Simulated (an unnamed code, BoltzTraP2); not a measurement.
# Strain and the band edges of GeCl2 (invented, CdI2 type)

Wanted: volume and shear deformation potentials of GeCl2 (invented, CdI2 type), with elastic constants from the same runs. The cell was relaxed beforehand at this level; its volume lies 15.9 % over that of the starting entry.

Calculated with the unnamed code; DFT PBEsol, scalar-relativistic, plane waves, PAW.

## Step 1: Starting point

Symmetry: P-3m1, No. 164, trigonal system. Conventional cell: a = 3.851 Å, b = 3.851 Å, c = 6.280 Å, α = 90.00°, β = 90.00°, γ = 120.00°. Ge has 6 Cl at 2.66 Å nearest. Cl has 3 Ge at 2.66 Å nearest. Farther neighbours and most contacts between anions are not listed.

As a file:

```cif
data_structure
_symmetry_space_group_name_H-M 'P 1'
_symmetry_Int_Tables_number 1
_cell_length_a 3.8515
_cell_length_b 3.8515
_cell_length_c 6.2805
_cell_angle_alpha 90.000
_cell_angle_beta 90.000
_cell_angle_gamma 120.000
_cell_volume 80.68
loop_
_atom_site_label
_atom_site_type_symbol
_atom_site_fract_x
_atom_site_fract_y
_atom_site_fract_z
_atom_site_occupancy
Ge1 Ge 0.00000 0.00000 0.00000 1
Cl2 Cl 0.33333 0.66667 0.23380 1
Cl3 Cl 0.66667 0.33333 0.76620 1
```

## Step 2: Tighter thresholds

The runs that follow take small differences, which need a base closer to rest than an ordinary relaxation gives.

File input.yaml:

```yaml
crystal:
  lattice:
    - [3.8514637634, 0.0, 0.0]
    - [-1.9257318817, 3.3354654608, 0.0]
    - [0.0, 0.0, 6.2804608087]
  atoms:
    - { symbol: Ge, position: [0.0, 0.0, 0.0] }
    - { symbol: Cl, position: [0.3333333333, 0.6666666667, 0.2337975152] }
    - { symbol: Cl, position: [0.6666666667, 0.3333333333, 0.7662024848] }
kpoints:
  mp_grid: { grid: [9, 9, 6] }
hamiltonian:
  xc: pbesol
scf:
  occupations: { method: fixed }
output:
  forces: true
  stress: true
  eigenvalues: true
relax:
  adjacent_minimum: "off"
  f_tol: 0.001
  max_steps: 60
  cell: { stress_tol: 0.01 }
```

On the command line:

```console
> dft run input.yaml --threads 2 --pin off --max-ram 5120MiB --backend cpu --events-out ev --progress --plain --runs-dir out
```

Numbers of over 12 decimals in the logs are rounded to 6 here.

The log of the run:

```text
Engine: dft, aarch64-unknown-linux-gnu
Pseudopotentials: kind: paw
Pseudopotential: Ge, paw, valence charge 14, recommended cutoff 420 eV (normal), Ge.paw
Pseudopotential: Cl, paw, valence charge 7, recommended cutoff 420 eV (normal), Cl.paw
Functional definition: PBEsol
  exchange = pbesol_x
  correlation = pbesol_c
Crystal: 3 atoms, lattice volume = 80.681 Å³
[...]
F+E_penalty+E_count = -6377.36920348 eV   max|allowed force component| = 1.371e-4 eV/Å   (the final SCF, on the basis selected at the relaxed cell)
  cell:  # Å, volume = 80.7176 Å³
    - [3.852139, 0, 0]
    - [-1.926070, 3.336051, 0]
    - [0, 0, 6.281069]
  atoms:
    - { symbol: Ge, position: [0, 0, 0] }
    - { symbol: Cl, position: [0.333333, 0.666667, 0.233613] }
    - { symbol: Cl, position: [0.666667, 0.333333, 0.766387] }
[key lines of the parts left out:]
SCF converged after 8 iterations
Free energy (F): -6377.369203 eV
Fermi energy:    2.787591 eV
P = ⅓ Tr σ = 0.0021 GPa (0.021 kbar)
```

Wall time 9.3 s (2 threads of Arm Neoverse V2, shared host); peak memory 0.39 GiB.

Little changed from the start: no atom moved by 0.005 Å and no cell edge by 0.1 %.

Numbers from this step:

```yaml
free_energy: -6377.3692 eV
pressure: 0.002054 GPa
energy_per_atom: -2125.7897 eV
volume_per_atom: 26.91 Å³
vbm_k: 0.3333, 0.3333, -0.5
cbm_k: 0, 0, -0.5
gap_on_the_ground_state_mesh: 2.349 eV
direct_gap_on_the_ground_state_mesh: 2.743 eV
```

## Step 3: Effective masses

Central differences along 13 directions give the curvature at each extremum. Two step lengths are used, which the caption names.

File input.yaml:

```yaml
crystal:
  lattice:
    - [3.8521394592, 0.0, 0.0]
    - [-1.9260697296, 3.3360506306, 0.0]
    - [0.0, 0.0, 6.2810693969]
  atoms:
    - { symbol: Ge, position: [0.0, 0.0, 0.0] }
    - { symbol: Cl, position: [0.3333333333, 0.6666666667, 0.2336128211] }
    - { symbol: Cl, position: [0.6666666667, 0.3333333333, 0.7663871789] }
kpoints:
  mp_grid: { grid: [9, 9, 6] }
hamiltonian:
  xc: pbesol
scf:
  occupations: { method: gaussian, width: 0.01 }
  n_extra_bands: 9
output:
  eigenvalues: true
  eigenstates:
    kpoints:
      - [0.0, 0.0, -0.5]
      - [0.004904696, -0.002452348, -0.5]
      - [0.0, 0.004247592, -0.5]
      - [0.0, 0.0, -0.492002694]
      - [0.003468144, 0.001269429, -0.5]
      - [0.003468144, -0.004737573, -0.5]
      - [0.003468144, -0.001734072, -0.494345051]
      - [0.003468144, -0.001734072, -0.505654949]
      [... 151 more points cut here ...]
checkpoint:
  read: start.run
  write: ck
  compress: false
  write_wavefunctions: false
  write_every: 100000
```

The log of the run:

```text
Warning: checkpoint.read: basis.xc_grid differs: saved 2, current 1 (points along each axis for each point of the dense box; where the key is left out runs that use forces, runs that use the stress, dielectric runs by a finite field, finite-displacement phonons, runs of phonons.displacement_patterns under a GGA or a meta-GGA, phonons by method: dfpt, dielectric runs by the response, runs on support functions, runs on [...]
[...]
--- Band table (eV; the first three rows and the last of 62) ---
  k-point 0: bands = [... 10 lower, 0.7904, 0.7904, 1.1248, 1.7275, 5.2732, 6.7317, 6.7317, 10.3224, ... 5 higher]
  k-point 1: bands = [... 10 lower, 0.8062, 0.8062, 0.8653, 1.9730, 5.2403, 6.7144, 6.7144, 10.4682, ... 5 higher]
  k-point 2: bands = [... 10 lower, 0.7143, 0.8275, 0.8275, 2.2753, 5.1724, 6.6803, 6.6803, 10.8495, ... 5 higher]
  k-point 61: bands = [... 10 lower, -0.8171, 0.8876, 0.8876, 2.7876, 7.0640, 7.0640, 7.7425, 11.6796, ... 5 higher]
[key lines of the parts left out:]
SCF converged after 3 iterations
Free energy (F): -6377.369233 eV
Fermi energy:    3.962337 eV
```

It took 5.8 s on 2 threads; peak memory 0.39 GiB; 11 s of CPU time.

Numbers from this step:

| Property | Result |
| --- | --- |
| gap | 2.349 eV |
| least direct gap at the extrema | 2.743 eV |

Principal masses from central differences at 0.008 and 0.03 1/Å; none where several bands meet, where no mass tensor could be fitted or where the gap at the point is too small for a parabola; further search points (duplicates, points on the flank of a listed extremum, points without a mass tensor) are left out. Band extrema:

```tsv
band	point	k1	k2	k3	valleys in the zone	degeneracy	E - E_VBM (eV)	direct gap there (eV)	m1 (m_e)	m2 (m_e)	m3 (m_e)	DOS mass of one valley (m_e)	conductivity mass (m_e)	non-parabolicity (1/eV)
conduction	A	0	0	-0.5	1	1	2.349	2.743	0.345	0.345	2.73	0.688	0.487	-
valence	H	0.3333	0.3333	-0.5	2	1	0	4.276	1.25	1.25	1.73	1.39	1.38	-
```

The refined gap is 2.349 eV, within a few meV of the value on the ground-state mesh.

## Step 4: Strained cell: uniform, +0.5 %

Uniform scaling of the cell gives the volume potentials and the stiffness against it.

The cell differs from the one that the last finished run ended in (a 3.852 → 3.871 Å, b 3.852 → 3.871 Å, c 6.281 → 6.312 Å).

File input.yaml:

```yaml
crystal:
  lattice:
    - [3.8714001565, 0.0, 0.0]
    - [-1.9357000783, 3.3527308838, 0.0]
    - [0.0, 0.0, 6.3124747439]
  atoms:
    - { symbol: Ge, position: [0.0, 0.0, 0.0] }
    - { symbol: Cl, position: [0.3333333333, 0.6666666667, 0.2336128211] }
    - { symbol: Cl, position: [0.6666666667, 0.3333333333, 0.7663871789] }
kpoints:
  mp_grid: { grid: [6, 6, 4] }
hamiltonian:
  xc: pbesol
scf:
  occupations: { method: gaussian, width: 0.01 }
  n_extra_bands: 6
output:
  forces: true
  stress: true
  eigenvalues: true
  eigenstates: { kpoints: [[0.0, 0.0, 0.5], [0.333333333, 0.333333333, 0.5]] }
  write_potential: true
  volumetric_format: npy
relax:
  adjacent_minimum: "off"
  f_tol: 0.002
  max_steps: 30
```

The log of the run:

```text
[...]
k-point 23: bands = [... 10 lower, -0.9180, 0.7628, 0.7628, 2.6397, 6.9627, 6.9627, 7.5689, 11.5472, ... 2 higher]
--- Relaxed structure (4 steps of the walk, 4 accepted, 0 SCFs on fresh bases) ---
  F+E_penalty+E_count = -6377.36812999 eV   max|allowed force component| = 1.440e-3 eV/Å
  atoms:
    - { symbol: Ge, position: [0, 0, 0.0] }
    - { symbol: Cl, position: [0.333333, 0.666667, 0.230788] }
    - { symbol: Cl, position: [0.666667, 0.333333, 0.769212] }
[key lines of the parts left out:]
SCF converged after 4 iterations
Free energy (F): -6377.368130 eV
Fermi energy:    3.799918 eV
P = ⅓ Tr σ = -0.1746 GPa (-1.746 kbar)
```

It took 4.2 s on 2 threads; peak memory 0.36 GiB; 7.9 s of CPU time.

The steps of the relaxation:

```tsv
step	energy less that of the first step (eV)	largest force component (eV/Å)
1	0.0000	0.0867
2	-0.0007	0.0647
3	-0.0015	0.0014
4	-0.0015	0.0014
```

Forces are held to the 12 operations that the run works with; a distortion that breaks them can't arise in this run.

The atoms that moved most (Å):

```tsv
atom	dx	dy	dz	length
Cl2	0.000	0.000	-0.018	0.018
Cl3	0.000	0.000	0.018	0.018
```

The relaxed structure:

```cif
data_structure
_symmetry_space_group_name_H-M 'P 1'
_symmetry_Int_Tables_number 1
_cell_length_a 3.8714
_cell_length_b 3.8714
_cell_length_c 6.3125
_cell_angle_alpha 90.000
_cell_angle_beta 90.000
_cell_angle_gamma 120.000
_cell_volume 81.93
loop_
_atom_site_label
_atom_site_type_symbol
_atom_site_fract_x
_atom_site_fract_y
_atom_site_fract_z
_atom_site_occupancy
Ge1 Ge 0.00000 0.00000 0.00000 1
Cl2 Cl 0.33333 0.66667 0.23079 1
Cl3 Cl 0.66667 0.33333 0.76921 1
```

From the run's Fermi level; bands 1 to 14 are filled. Levels at the listed points:

```tsv
k1	k2	k3	band 12 (eV)	band 13 (eV)	band 14 (eV)	band 15 (eV)	band 16 (eV)	band 17 (eV)
0	0	0.5	-3.123	-3.123	-1.608	1.16	2.689	2.689
0.3333	0.3333	0.5	-3.037	-3.037	-1.16	3.163	3.163	3.769
```

The pressure is -0.17 GPa.

## Step 5: Strained cell: uniform, -0.5 %

The same strain reversed: the difference of the two runs gives the linear term.

The cell differs from the one that the last finished run ended in (a 3.871 → 3.833 Å, b 3.871 → 3.833 Å, c 6.312 → 6.250 Å).

input.yaml: that of step 4 with these lines changed.

```diff
@@ -2,5 +2,5 @@
   lattice:
-    - [3.8714001565, 0.0, 0.0]
-    - [-1.9357000783, 3.3527308838, 0.0]
-    - [0.0, 0.0, 6.3124747439]
+    - [3.8328787619, 0.0, 0.0]
+    - [-1.916439381, 3.3193703775, 0.0]
+    - [0.0, 0.0, 6.2496640499]
   atoms:
```

The log of the run:

```text
[...]
Crystal: 3 atoms, lattice volume = 79.513 Å³
Basis set: ecut = 420 eV, 1545 PW (Γ), exchange–correlation on 54×54×90 points (8 copies of the dense FFT grid, shifted against one another)
Bands: 20, of which v1, the nominal top of the filled ones, is band 14 counted from 1 (13 counted from 0)
Symmetry: 12 space group operations
[...]
k-point 23: bands = [... 10 lower, -0.7138, 1.0170, 1.0170, 2.9397, 7.1677, 7.1677, 7.9180, 11.8159, ... 2 higher]
--- Relaxed structure (4 steps of the walk, 4 accepted, 0 SCFs on fresh bases) ---
  F+E_penalty+E_count = -6377.36806032 eV   max|allowed force component| = 1.265e-3 eV/Å
  atoms:
    - { symbol: Ge, position: [0, 0, 0] }
    - { symbol: Cl, position: [0.333333, 0.666667, 0.236395] }
    - { symbol: Cl, position: [0.666667, 0.333333, 0.763605] }
[key lines of the parts left out:]
SCF converged after 4 iterations
Free energy (F): -6377.368060 eV
Fermi energy:    4.128866 eV
P = ⅓ Tr σ = 0.2074 GPa (2.074 kbar)
```

It took 4 s on 2 threads; peak memory 0.35 GiB; 7.6 s of CPU time.

The steps of the relaxation:

```tsv
step	energy less that of the first step (eV)	largest force component (eV/Å)
1	0.0000	0.0916
2	-0.0010	0.0545
3	-0.0016	0.0013
4	-0.0016	0.0013
```

Forces are held to the 12 operations that the run works with; a distortion that breaks them can't arise in this run.

The atoms that moved most (Å):

```tsv
atom	dx	dy	dz	length
Cl2	0.000	0.000	0.017	0.017
Cl3	0.000	0.000	-0.017	0.017
```

The relaxed structure:

```xyz
3
Lattice="3.8329 0.0000 0.0000 -1.9164 3.3194 0.0000 0.0000 0.0000 6.2497" Properties=species:S:1:pos:R:3 pbc="T T T"
Ge    0.0000    0.0000    0.0000
Cl    0.0000    2.2129    1.4774
Cl    1.9164    1.1065    4.7723
```

From the run's Fermi level; bands 1 to 14 are filled. Levels at the listed points:

```tsv
k1	k2	k3	band 12 (eV)	band 13 (eV)	band 14 (eV)	band 15 (eV)	band 16 (eV)	band 17 (eV)
0	0	0.5	-3.131	-3.131	-1.527	1.189	2.713	2.713
0.3333	0.3333	0.5	-3.112	-3.112	-1.189	3.039	3.039	3.789
```

The pressure is 0.21 GPa.

## Step 6: Strained cell: along x, +0.5 %

A stretch along x gives the potentials and stresses for that axis.

The cell differs from the one that the last finished run ended in (a 3.833 → 3.871 Å, b 3.833 → 3.857 Å, c 6.250 → 6.281 Å).

input.yaml: that of step 5 with these lines changed.

```diff
@@ -2,5 +2,5 @@
   lattice:
-    - [3.8328787619, 0.0, 0.0]
-    - [-1.916439381, 3.3193703775, 0.0]
-    - [0.0, 0.0, 6.2496640499]
+    - [3.8714001565, 0.0, 0.0]
+    - [-1.9357000783, 3.3360506306, 0.0]
+    - [0.0, 0.0, 6.2810693969]
   atoms:
```

The log of the run:

```text
[...]
Crystal: 3 atoms, lattice volume = 81.121 Å³
Basis set: ecut = 420 eV, 1605 PW (Γ), exchange–correlation on 54×54×90 points (8 copies of the dense FFT grid, shifted against one another)
Bands: 20, of which v1, the nominal top of the filled ones, is band 14 counted from 1 (13 counted from 0)
Symmetry: 4 space group operations
[...]
k-point 46: bands = [... 10 lower, -0.3312, 0.5508, 0.8669, 2.4970, 6.6247, 7.3812, 7.5953, 9.9474, ... 2 higher]
--- Relaxed structure (4 steps of the walk, 4 accepted, 0 SCFs on fresh bases) ---
  F+E_penalty+E_count = -6377.36857077 eV   max|allowed force component| = 1.434e-3 eV/Å
  atoms:
    - { symbol: Ge, position: [0, 0, 0] }
    - { symbol: Cl, position: [0.333779, 0.667559, 0.232774] }
    - { symbol: Cl, position: [0.666221, 0.332441, 0.767226] }
[key lines of the parts left out:]
SCF converged after 3 iterations
Free energy (F): -6377.368571 eV
Fermi energy:    3.905199 eV
P = ⅓ Tr σ = -0.0824 GPa (-0.824 kbar)
```

Elapsed: 7.2 s, on 2 threads; peak memory 0.38 GiB.

The steps of the relaxation:

```tsv
step	energy less that of the first step (eV)	largest force component (eV/Å)
1	0.0000	0.0257
2	-0.0001	0.0180
3	-0.0002	0.0014
4	-0.0002	0.0014
```

The run keeps the 4 symmetry operations that it works with, so distortions that break them were not tested.

Final coordinates:

```xyz
3
Lattice="3.8714 0.0000 0.0000 -1.9357 3.3361 0.0000 0.0000 0.0000 6.2811" Properties=species:S:1:pos:R:3 pbc="T T T"
Ge    0.0000    0.0000    0.0000
Cl    0.0000    2.2270    1.4621
Cl    1.9357    1.1090    4.8190
```

From the run's Fermi level; bands 1 to 14 are filled. Levels at the listed points:

```tsv
k1	k2	k3	band 12 (eV)	band 13 (eV)	band 14 (eV)	band 15 (eV)	band 16 (eV)	band 17 (eV)
0	0	0.5	-3.131	-3.118	-1.583	1.166	2.683	2.703
0.3333	0.3333	0.5	-3.057	-3.049	-1.166	3.12	3.137	3.773
```

First to last step the energy falls by 0.000 eV; the largest move, 0.006 Å, is that of Cl3 and 1 other atom alike.

## Step 7: Strained cell: along x, -0.5 %

The opposite sign, so that central differences cancel the even orders.

The cell differs from the one that the last finished run ended in (a 3.871 → 3.833 Å, b 3.857 → 3.847 Å, γ 120.1 → 119.9°).

input.yaml: that of step 6 with these lines changed.

```diff
@@ -2,4 +2,4 @@
   lattice:
-    - [3.8714001565, 0.0, 0.0]
-    - [-1.9357000783, 3.3360506306, 0.0]
+    - [3.8328787619, 0.0, 0.0]
+    - [-1.916439381, 3.3360506306, 0.0]
     - [0.0, 0.0, 6.2810693969]
```

The log of the run:

```text
[...]
Crystal: 3 atoms, lattice volume = 80.314 Å³
Basis set: ecut = 420 eV, 1557 PW (Γ), exchange–correlation on 54×54×90 points (8 copies of the dense FFT grid, shifted against one another)
Bands: 20, of which v1, the nominal top of the filled ones, is band 14 counted from 1 (13 counted from 0)
Symmetry: 4 space group operations
[...]
k-point 46: bands = [... 10 lower, -0.2567, 0.6198, 0.9302, 2.5769, 6.7034, 7.4431, 7.6850, 10.0137, ... 2 higher]
--- Relaxed structure (4 steps of the walk, 4 accepted, 0 SCFs on fresh bases) ---
  F+E_penalty+E_count = -6377.36854317 eV   max|allowed force component| = 1.598e-3 eV/Å
  atoms:
    - { symbol: Ge, position: [0, 0, 0.0] }
    - { symbol: Cl, position: [0.332884, 0.665768, 0.234481] }
    - { symbol: Cl, position: [0.667116, 0.334232, 0.765519] }
[key lines of the parts left out:]
SCF converged after 3 iterations
Free energy (F): -6377.368543 eV
Fermi energy:    4.019611 eV
P = ⅓ Tr σ = 0.0921 GPa (0.921 kbar)
```

Run time: 7.2 s. Hardware: 2 threads; peak memory 0.38 GiB.

Step by step:

```tsv
step	energy less that of the first step (eV)	largest force component (eV/Å)
1	0.0000	0.0275
2	-0.0001	0.0175
3	-0.0002	0.0016
4	-0.0002	0.0016
```

Forces are held to the 4 operations that the run works with; a distortion that breaks them can't arise in this run.

The relaxed structure:

```xyz
3
Lattice="3.8329 0.0000 0.0000 -1.9164 3.3361 0.0000 0.0000 0.0000 6.2811" Properties=species:S:1:pos:R:3 pbc="T T T"
Ge    0.0000    0.0000    0.0000
Cl    0.0000    2.2210    1.4728
Cl    1.9164    1.1150    4.8083
```

From the run's Fermi level; bands 1 to 14 are filled. Levels at the listed points:

```tsv
k1	k2	k3	band 12 (eV)	band 13 (eV)	band 14 (eV)	band 15 (eV)	band 16 (eV)	band 17 (eV)
0	0	0.5	-3.134	-3.119	-1.551	1.184	2.7	2.72
0.3333	0.3333	0.5	-3.099	-3.092	-1.184	3.064	3.082	3.787
```

(Part 1 of 2 ends here.)

[Launcher and loader lines and one remark on files are left out of these logs.]

[Logs are printed without paths, hosts, clocks, repeated set-up lines and the standing remarks that a program may print on its own settings, such as how far it seeks lower states.]

[Hosts, paths, dates, database ids (printed as entryN), source tags and the programs' standing remarks are cut or masked in the printed files.]
